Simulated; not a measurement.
# Br on Ag(111), bridge start, 2x2 cell: photoemission fingerprints

What would XPS and UPS show for Br on Ag(111), bridge start, 2x2 cell?

Main program and level: unnamed code; DFT, PBE, plane-wave PAW, scalar-relativistic; PAW set soft_1, in the first sound run; inputs show where later runs differ.

Most raw output is cut from this account.

### 1. The starting structure

The cell holds 4 atoms: 4 Ag. Cell: a = 2.934 Å, b = 2.934 Å, c = 22.188 Å, α = 90.0°, β = 90.0°, γ = 60.0°. It derives from Ag. Vacuum lies along c.

### 2. The clean face

The clean face is the reference for what the added atoms change.

input.yaml

```yaml
crystal:
  lattice:
    - [2.9344931419, 0.0, 0.0]
    - [1.467246571, 2.5413456081, 0.0]
    - [0.0, 0.0, 22.1880108514]
  atoms:
    - { symbol: Ag, position: [0.0, 0.0, 0.661979614] }
    - { symbol: Ag, position: [0.666666667, 0.666666667, 0.553993205] }
    - { symbol: Ag, position: [0.333333333, 0.333333333, 0.446006795] }
    - { symbol: Ag, position: [0.0, 0.0, 0.338020386] }
kpoints:
  mp_grid: { grid: [18, 18, 1] }
scf:
  occupations: { method: fermi_dirac, width: 0.05 }
  n_extra_bands: 12
hamiltonian:
  xc: pbe
  pseudopotentials: { kind: paw, paw: { folder: soft_1 } }
output:
  forces: true
  write_potential: true
  volumetric_format: []
  dos:
    projected: true
    de: 0.05
    e_range: [-30, 12]
    method: { smearing: { sigma: 0.1, scheme: gaussian } }
efield:
  axis: 3
  dipole_correction: true
relax:
  f_tol: 0.03
  max_steps: 50
  constraints: [{ sites: [2, 3] }]
```

Launch:

```
> dft run input.yaml --threads 8 --pin off --max-ram 40960MiB --backend cuda --events-out ev --progress --plain --runs-dir out
```

It took 3.5 s on 1 × NVIDIA GB200 with 8 threads of Arm Neoverse V2, shared host; peak memory 1.2 GiB.

Step by step:

```
step  energy less that of the first step (eV)  largest force component (eV/Å)
   1                                   0.0000                          0.0426
   2                                  -0.0005                          0.0660
   3                                  -0.0015                          0.0051
```

Forces are held to the 6 operations that the run works with; a distortion that breaks them can't arise in this run.

The atoms that moved most (Å):

```
atom     dx     dy      dz  length
 Ag1  0.000  0.000  -0.043   0.043
 Ag2  0.000  0.000  -0.029   0.029
```

The relaxed structure:

```xyz
4
Lattice="2.9345 0.0000 0.0000 1.4672 2.5413 0.0000 0.0000 0.0000 22.1880" Properties=species:S:1:pos:R:3
Ag    0.0000    0.0000   14.6447
Ag    2.9345    1.6942   12.2626
Ag    1.4672    0.8471    9.8960
Ag    0.0000    0.0000    7.5000
```

This step gave:

| Item | Value |
| --- | --- |
| free energy | -30361.7690 eV |
| energy at zero smearing | -30361.7636 eV |
| smearing term TS | 0.01093 eV |
| Fermi energy | 4.485 eV |
| symmetry operations | 6 |
| zero of energy | Fermi level |
| share of occupied states in no projected shell | 0.0094 of the occupied states in the window |
| DOS at the Fermi level | 1.374 states/eV/cell |
| work function, upper face | 4.487 eV |
| work function, lower face | 4.494 eV |

Maxima picked by a test of local sharpness, so broad peaks and shoulders can be missing; peaks within 0.45 eV of a curve's cut are left out. Valence peaks, by row:

```
photon energy (eV)  binding energy (eV)  height (% of the maximum within 13 eV)  main shell  its share (%)
              21.2                  4.3                                   95.83       Ag 4d          99.95
              21.2                  3.4                                     100       Ag 4d          99.96
               100                 3.45                                     100       Ag 4d          99.24
               100                  0.6                                   4.189       Ag 4d           58.5
              1487                  4.3                                   97.62       Ag 4d          99.57
              1487                  3.3                                     100       Ag 4d          99.65
              5950                 4.35                                   98.42       Ag 4d          97.56
              5950                 3.25                                     100       Ag 4d             98
              5950                 1.45                                   8.453       Ag 4d          52.36
              5950                 0.55                                   7.495       Ag 5s          62.43
              9252                 4.35                                   98.88       Ag 4d          95.24
              9252                 3.25                                     100       Ag 4d          96.08
              9252                  1.4                                   12.31       Ag 5s          64.46
              9252                 0.55                                   12.09       Ag 5s          76.45
```

The planar mean, electrostatic potential oscillates, so the rows of the table below give means over windows of 1 Å about each position, cut where the curve ends. Its maxima inside the range that stand out by 2 % of the span (Å: eV): 8.7: 1.06, 11.1: 0.938, 13.5: 1.01. Its minima: 7.4: -9.57, 9.9: -9.72, 12.3: -9.73, 14.6: -9.58.

From the Fermi level. The planar mean, electrostatic potential by z; means over each step:

```
z (Å)  planar mean, electrostatic potential (eV)
    0                                       4.49
    1                                       4.49
    2                                       4.49
    3                                       4.49
    4                                       4.49
    5                                       4.39
    6                                       3.25
    7                                      -6.15
    8                                      -6.21
    9                                      -2.39
   10                                      -9.03
   11                                      -1.23
   12                                      -8.29
   13                                      -3.96
   14                                      -4.76
   15                                      -7.48
   16                                       2.58
   17                                       4.34
   18                                       4.48
   19                                       4.49
   20                                       4.49
   21                                       4.49
   22                                       4.49
```

The spectra weight each projected shell by its atomic cross section (Dirac–Hartree–Slater) and angular factor, for linear light with the analyser at 54.7° from the polarisation. Broadening, on top of any smearing of the DOS itself: a Gaussian of 0.35 eV and a Lorentzian of 0.05 eV plus 0.05 times the binding energy (full widths), Fermi edge at 300 K. Each atom is damped by exp[−depth/(λ cos θ)], θ = 75° from the normal, λ from the universal curve. Curves are cut 10 eV under the photon energy, above any shell that the free atom's threshold puts out of reach, or at the lower edge of the window: 8.8 eV at 21.2 eV, 8.8 eV at 100 eV, 8.8 eV at 1486.7 eV, 8.8 eV at 5950 eV and 8.8 eV at 9251.7 eV. Dipole terms alone, which is rough above 3 keV; no background, satellites or final-state effects.

Share of each shell in the spectrum's area (%), by photon energy:

```
shell  21.2 eV  100 eV  1486.7 eV  5950 eV  9251.7 eV
Ag 5s      0.1     2.7        1.3      7.3       13.7
Ag 4d     99.9    97.2       98.6     92.5       86.0
```

At the Fermi level the DOS is 1.37 states/eV a cell.

### 3. Relaxing the atoms

System of this step: Ag16Br. The cell holds 17 atoms: 1 Br and 16 Ag. Its edges and angles: a = 5.869 Å, b = 5.869 Å, c = 24.238 Å, α = 90.0°, β = 90.0°, γ = 60.0°. It derives from Ag. How the cell was made: adsorbate; added: Br; site: bridge; coverage 0.25 monolayer; cell: 2x2; on one face. Regions: ad, 1 atom (1 Br); L1, 4 atoms (4 Ag); L2, 4 atoms (4 Ag); L3, 4 atoms (4 Ag); rest, 4 atoms (4 Ag). Vacuum lies along c.

The cut or typed positions aren't at rest, and spectra shift with geometry, so the relaxation comes first. 8 atoms are held to stand for the bulk. A dipole correction cancels the field between unlike faces.

input.yaml

```yaml
crystal:
  lattice:
    - [5.8689862838, 0.0, 0.0]
    - [2.9344931419, 5.0826912163, 0.0]
    - [0.0, 0.0, 24.2380108514]
  atoms:
    - { symbol: Br, position: [0.250924172, 0.0, 0.690568667] }
    - { symbol: Ag, position: [0.0, 0.0, 0.60599077] }
    - { symbol: Ag, position: [0.5, 0.0, 0.60599077] }
    - { symbol: Ag, position: [0.0, 0.5, 0.60599077] }
    - { symbol: Ag, position: [0.5, 0.5, 0.60599077] }
    - { symbol: Ag, position: [0.833333333, 0.333333333, 0.507137624] }
    - { symbol: Ag, position: [0.333333333, 0.333333333, 0.507137624] }
    - { symbol: Ag, position: [0.833333333, 0.833333333, 0.507137624] }
    - { symbol: Ag, position: [0.333333333, 0.833333333, 0.507137624] }
    - { symbol: Ag, position: [0.166666667, 0.166666667, 0.408284478] }
    - { symbol: Ag, position: [0.666666667, 0.166666667, 0.408284478] }
    - { symbol: Ag, position: [0.166666667, 0.666666667, 0.408284478] }
    - { symbol: Ag, position: [0.666666667, 0.666666667, 0.408284478] }
    - { symbol: Ag, position: [0.0, 0.0, 0.309431333] }
    - { symbol: Ag, position: [0.5, 0.0, 0.309431333] }
    - { symbol: Ag, position: [0.0, 0.5, 0.309431333] }
    - { symbol: Ag, position: [0.5, 0.5, 0.309431333] }
kpoints:
  mp_grid: { grid: [6, 6, 1] }
scf:
  occupations: { method: fermi_dirac, width: 0.05 }
  n_extra_bands: 14
hamiltonian:
  xc: pbe
  pseudopotentials: { kind: paw, paw: { folder: soft_1 } }
output:
  forces: true
  write_potential: true
  volumetric_format: []
efield:
  axis: 3
  dipole_correction: true
relax:
  f_tol: 0.03
  max_steps: 45
  constraints: [{ sites: [9, 10, 11, 12, 13, 14, 15, 16] }]
```

Wall time 11 s (1 × NVIDIA GB200 with 8 threads); peak memory 1.5 GiB.

Step by step:

```
step  energy less that of the first step (eV)  largest force component (eV/Å)
   1                                   0.0000                          1.4573
   2                                  -0.1404                          0.2552
   3                                  -0.1604                          0.0386
   4                                  -0.1658                          0.1510
   5                                  -0.1843                          0.1824
   6                                  -0.2120                          0.1007
   7                                  -0.2264                          0.0470
   8                                  -0.2288                          0.0136
```

The atoms that moved most (Å):

```
atom      dx      dy      dz  length
 Br1  -0.006   0.833   0.077   0.836
 Ag5   0.000  -0.021  -0.139   0.140
 Ag2  -0.024  -0.033  -0.031   0.051
 Ag3   0.024  -0.033  -0.031   0.051
 Ag7  -0.010  -0.017  -0.042   0.047
 Ag6   0.009  -0.017  -0.042   0.047
 Ag4   0.000   0.010  -0.039   0.040
 Ag9   0.000  -0.001  -0.040   0.040
```

Numbers from this step:

```
free energy               : -124231.5772 eV
energy at zero smearing   : -124231.5567 eV
smearing term TS          : 0.04085 eV
Fermi energy              : 3.808 eV
symmetry operations       : 1
work function, upper face : 5.361 eV
work function, lower face : 4.472 eV
```

The relaxation ends 13 meV an atom lower, with a largest force component of 0.014 eV/Å on the free atoms. Between step 2 and this run (17 atoms) the value for the work function, upper face moves from 4.49 eV to 5.36 eV (+19 %).

### 4. Bands by layer

The main run: bands along the zone's path, each state's share in the top and middle regions, the DOS and the planar potential. The cell holds 4 small cells, so the bands are unfolded.

input.yaml

```yaml
crystal:
  lattice:
    - [5.8689862838, 0.0, 0.0]
    - [2.9344931419, 5.0826912163, 0.0]
    - [0.0, 0.0, 24.2380108514]
  atoms:
    - { symbol: Br, position: [0.1680092545, 0.1638397868, 0.6937300661] }
    - { symbol: Ag, position: [-0.0009092035, -0.00649237, 0.6047199888] }
    - { symbol: Ag, position: [0.5072940193, -0.0065045181, 0.6047093265] }
    - { symbol: Ag, position: [-0.0010532193, 0.5020011157, 0.6043857964] }
    - { symbol: Ag, position: [0.5019846446, 0.4959189669, 0.6002669733] }
    - { symbol: Ag, position: [0.8366426536, 0.3299166181, 0.505393159] }
    - { symbol: Ag, position: [0.3333681196, 0.3299196003, 0.50539473] }
    - { symbol: Ag, position: [0.8342658916, 0.8314066265, 0.5081637449] }
    - { symbol: Ag, position: [0.3333660111, 0.8331926767, 0.5054924238] }
    - { symbol: Ag, position: [0.166666667, 0.166666667, 0.408284478] }
    - { symbol: Ag, position: [0.666666667, 0.166666667, 0.408284478] }
    - { symbol: Ag, position: [0.166666667, 0.666666667, 0.408284478] }
    - { symbol: Ag, position: [0.666666667, 0.666666667, 0.408284478] }
    - { symbol: Ag, position: [0.0, 0.0, 0.309431333] }
    - { symbol: Ag, position: [0.5, 0.0, 0.309431333] }
    - { symbol: Ag, position: [0.0, 0.5, 0.309431333] }
    - { symbol: Ag, position: [0.5, 0.5, 0.309431333] }
kpoints:
  mp_grid: { grid: [6, 6, 1] }
scf:
  occupations: { method: fermi_dirac, width: 0.05 }
  n_extra_bands: 20
hamiltonian:
  xc: pbe
  pseudopotentials: { kind: paw, paw: { folder: soft_1 } }
output:
  forces: true
  write_potential: true
  volumetric_format: []
  dos:
    projected:
      site_lists:
        adsorbate: [0]
        layer_1: [1, 2, 3, 4]
        layer_2: [5, 6, 7, 8]
        layer_3: [9, 10, 11, 12]
        other_layers: [13, 14, 15, 16]
    de: 0.05
    e_range: [-30, 12]
    method: { smearing: { sigma: 0.15, scheme: gaussian } }
  eigenstates:
    kpoints:
      - [0.33333333, -0.33333333, 0.0]
      - [0.25, -0.375, 0.0]
      - [0.16666667, -0.41666667, 0.0]
      - [0.08333333, -0.45833333, 0.0]
      - [0.0, 0.5, 0.0]
      - [-0.08333333, 0.45833333, 0.0]
      # [... 29 more points ...]
      - [0.25, 0.5, 0.0]
      - [0.29166667, -0.41666667, 0.0]
    e_range: [-8.0, 4.0]
    unfold:
      supercell_matrix: [[2, 0, 0], [0, 2, 0], [0, 0, 1]]
      layers:
        axis: 3
        edges: [0.144401, 0.432586, 0.432686, 0.563839, 0.563939, 0.858759]
efield:
  axis: 3
  dipole_correction: true
```

Run time: 6.8 s. Hardware: 1 × NVIDIA GB200 with 8 threads; peak memory 3.7 GiB.

Numbers from this step:

* Fermi energy: 3.806 eV
* DOS at the Fermi level: 4.538 states/eV/cell

A(k,E), total over k along the path and E. Zero: Fermi level.

Values in eV⁻¹, 12 rows by 16 columns, each cell a mean:
```
0.7 0.7 0.3 0.6 0.5 0.4 0.2 0.2 0.6 0.3 0.6 0.4 1.1 1.7 2.0 0.4
0.3 0.8 0.5 0.5 0.6 0.5 0.4 0.5 0.4 0.8 0.3 0.8 1.9 1.9 0.6 0.1
0.1 0.9 0.6 0.4 0.5 0.7 0.6 0.5 0.8 0.2 0.5 0.6 1.2 0.8 0.1 0.1
0.2 0.5 0.9 0.7 0.3 0.5 1.0 0.8 0.2 0.4 0.5 1.1 0.5 0.1 0.1 0.1
0.1 0.1 1.2 0.5 0.8 0.3 0.1 0.1 0.7 0.6 0.6 0.8 0.1 0.1 0.2 0.2
0.6 0.9 1.3 1.4 1.1 1.1 1.0 1.1 1.1 1.1 1.6 1.4 1.5 1.1 0.9 0.7
4.9 4.8 4.8 5.8 4.8 5.0 6.1 5.8 4.4 4.9 8.0 8.3 8.3 7.9 6.2 5.1
6.9 7.1 6.9 6.4 8.5 8.6 7.3 7.7 9.8 9.9 6.2 4.3 4.0 4.5 5.9 6.8
7.8 7.7 7.7 8.4 7.4 7.3 8.3 8.0 6.6 5.9 4.7 4.0 3.7 4.1 6.0 7.6
3.3 3.5 3.7 3.5 3.6 3.1 2.3 2.6 3.4 4.0 5.2 5.9 5.9 5.9 4.4 3.2
0.1 0.1 0.1 0.1 0.8 1.4 1.6 1.5 1.3 0.5 0.2 0.4 0.5 0.3 0.1 0.1
0.0 0.0 0.0 0.0 0.1 0.4 1.1 0.9 0.1 0.1 0.1 0.1 0.1 0.1 0.0 0.0
```
Columns: k along the path (Å⁻¹) from 0 to 3.38; rows upwards: E (eV) from -7.7 to 2.44.

A(k,E), top over k along the path and E. Zero: Fermi level.

Values in eV⁻¹, 12 rows by 16 columns, each cell a mean:
```
0.17 0.20 0.10 0.17 0.17 0.21 0.15 0.14 0.21 0.09 0.18 0.13 0.36 0.43 0.37 0.14
0.09 0.23 0.17 0.12 0.13 0.19 0.18 0.23 0.11 0.21 0.08 0.25 0.40 0.40 0.12 0.05
0.05 0.17 0.16 0.12 0.14 0.13 0.18 0.14 0.17 0.07 0.15 0.16 0.24 0.15 0.10 0.06
0.14 0.17 0.24 0.22 0.08 0.13 0.18 0.16 0.07 0.14 0.15 0.23 0.11 0.06 0.05 0.12
0.10 0.09 0.23 0.17 0.24 0.10 0.04 0.05 0.20 0.17 0.21 0.14 0.05 0.06 0.18 0.14
0.46 0.62 0.74 0.56 0.47 0.48 0.50 0.49 0.46 0.50 0.61 0.82 0.88 0.76 0.61 0.48
1.19 1.08 1.07 1.48 1.23 1.38 1.70 1.63 1.20 1.26 2.00 2.02 1.91 1.82 1.32 1.20
1.66 1.87 1.90 1.70 2.26 2.29 1.86 1.99 2.64 2.65 1.71 1.32 1.27 1.38 1.70 1.67
2.31 2.18 2.15 2.30 1.92 1.66 1.92 1.80 1.59 1.51 1.24 0.98 0.87 1.01 1.70 2.24
0.55 0.58 0.62 0.61 0.77 0.80 0.58 0.65 0.84 0.85 1.11 1.33 1.37 1.34 0.87 0.56
0.03 0.03 0.03 0.03 0.12 0.26 0.47 0.40 0.19 0.08 0.05 0.08 0.12 0.07 0.03 0.03
0.01 0.01 0.01 0.01 0.01 0.05 0.14 0.11 0.02 0.01 0.01 0.01 0.02 0.01 0.01 0.01
```
Columns: k along the path (Å⁻¹) from 0 to 3.38; rows upwards: E (eV) from -7.7 to 2.44.

A(k,E), middle over k along the path and E. Zero: Fermi level.

Ten even steps from '_' (0.0 eV⁻¹) to '@' (3.5 eV⁻¹), each cell a mean:
```
__..________________________________________..____....::..__
______________________________________________......::::____
____..________________________________________........______
______________________________________________......________
____..________________________________________..::__________
______..____________________________________..______________
____________________________________________________________
________..________________________..______..________________
____________________________________________________________
____________________..______..______________________________
__________..____________________________..__________________
==========--==::::::::------::::::::--====##%%%%%%##========
----==----====++==--====++++========++##**==--::--==++++==--
==========--==++++++**++++++++++++****==----------------====
----========++**##@@%%##****%%@@@@%%**++==----::::--====----
++++==++++======++**##@@@@@@%%**++==--::----------------==++
%%%%######%%@@##==..____________::==--::::........::--##%%%%
..::======------::--::..__..::------++####**++++**####==::..
______________..::__..------::....::..__..::----::..________
__________________::..______..::..__________________________
____________________..::::::::______________________________
____________________________________________________________
```
Columns: k along the path (Å⁻¹) from 0 to 3.38; rows upwards: E (eV) from -7.7 to 2.44.

A(k,E), bottom over k along the path and E. Zero: Fermi level.

Values in eV⁻¹, 12 rows by 16 columns, each cell a mean:
```
0.3 0.3 0.1 0.3 0.2 0.1 0.0 0.0 0.2 0.2 0.3 0.2 0.4 0.8 0.9 0.1
0.1 0.4 0.2 0.2 0.3 0.2 0.1 0.2 0.2 0.4 0.1 0.4 0.9 0.9 0.2 0.0
0.0 0.4 0.3 0.2 0.3 0.4 0.2 0.3 0.5 0.1 0.2 0.3 0.5 0.3 0.0 0.0
0.0 0.2 0.4 0.3 0.1 0.3 0.7 0.5 0.1 0.2 0.2 0.5 0.2 0.0 0.0 0.0
0.0 0.0 0.6 0.2 0.3 0.1 0.0 0.1 0.3 0.3 0.3 0.4 0.0 0.0 0.0 0.0
0.1 0.1 0.3 0.5 0.4 0.4 0.3 0.3 0.4 0.4 0.6 0.3 0.4 0.2 0.1 0.1
2.3 2.3 2.4 2.8 2.4 2.4 3.0 2.8 2.2 2.4 4.0 4.2 4.2 4.0 3.1 2.4
3.8 3.6 3.4 3.1 4.0 4.2 3.7 3.8 4.8 4.8 2.9 1.9 1.8 2.0 2.8 3.7
3.4 3.5 3.5 4.0 3.5 3.3 3.6 3.5 2.9 2.7 2.1 1.8 1.6 1.9 2.9 3.4
1.2 1.3 1.4 1.4 1.6 1.5 1.2 1.3 1.6 1.7 2.3 2.7 2.7 2.7 1.8 1.2
0.0 0.1 0.1 0.1 0.3 0.6 0.7 0.6 0.5 0.2 0.1 0.1 0.2 0.1 0.1 0.0
0.0 0.0 0.0 0.0 0.0 0.1 0.4 0.3 0.0 0.0 0.0 0.0 0.0 0.0 0.0 0.0
```
Columns: k along the path (Å⁻¹) from 0 to 3.38; rows upwards: E (eV) from -7.7 to 2.44.

(Continued in part 2 of 3.)

[Logs are printed without paths, hosts, clocks, repeated set-up lines and the standing remarks that a program may print on its own settings, such as how far it seeks lower states.]

[Hosts, paths, dates, database ids (printed as entryN), source tags and the programs' standing remarks are cut or masked in the printed files.]

[Maps of the electrostatic potential energy from the program leave out the sawtooth potential of an applied field or a dipole correction, so their vacuum need not be flat; work functions include it.]
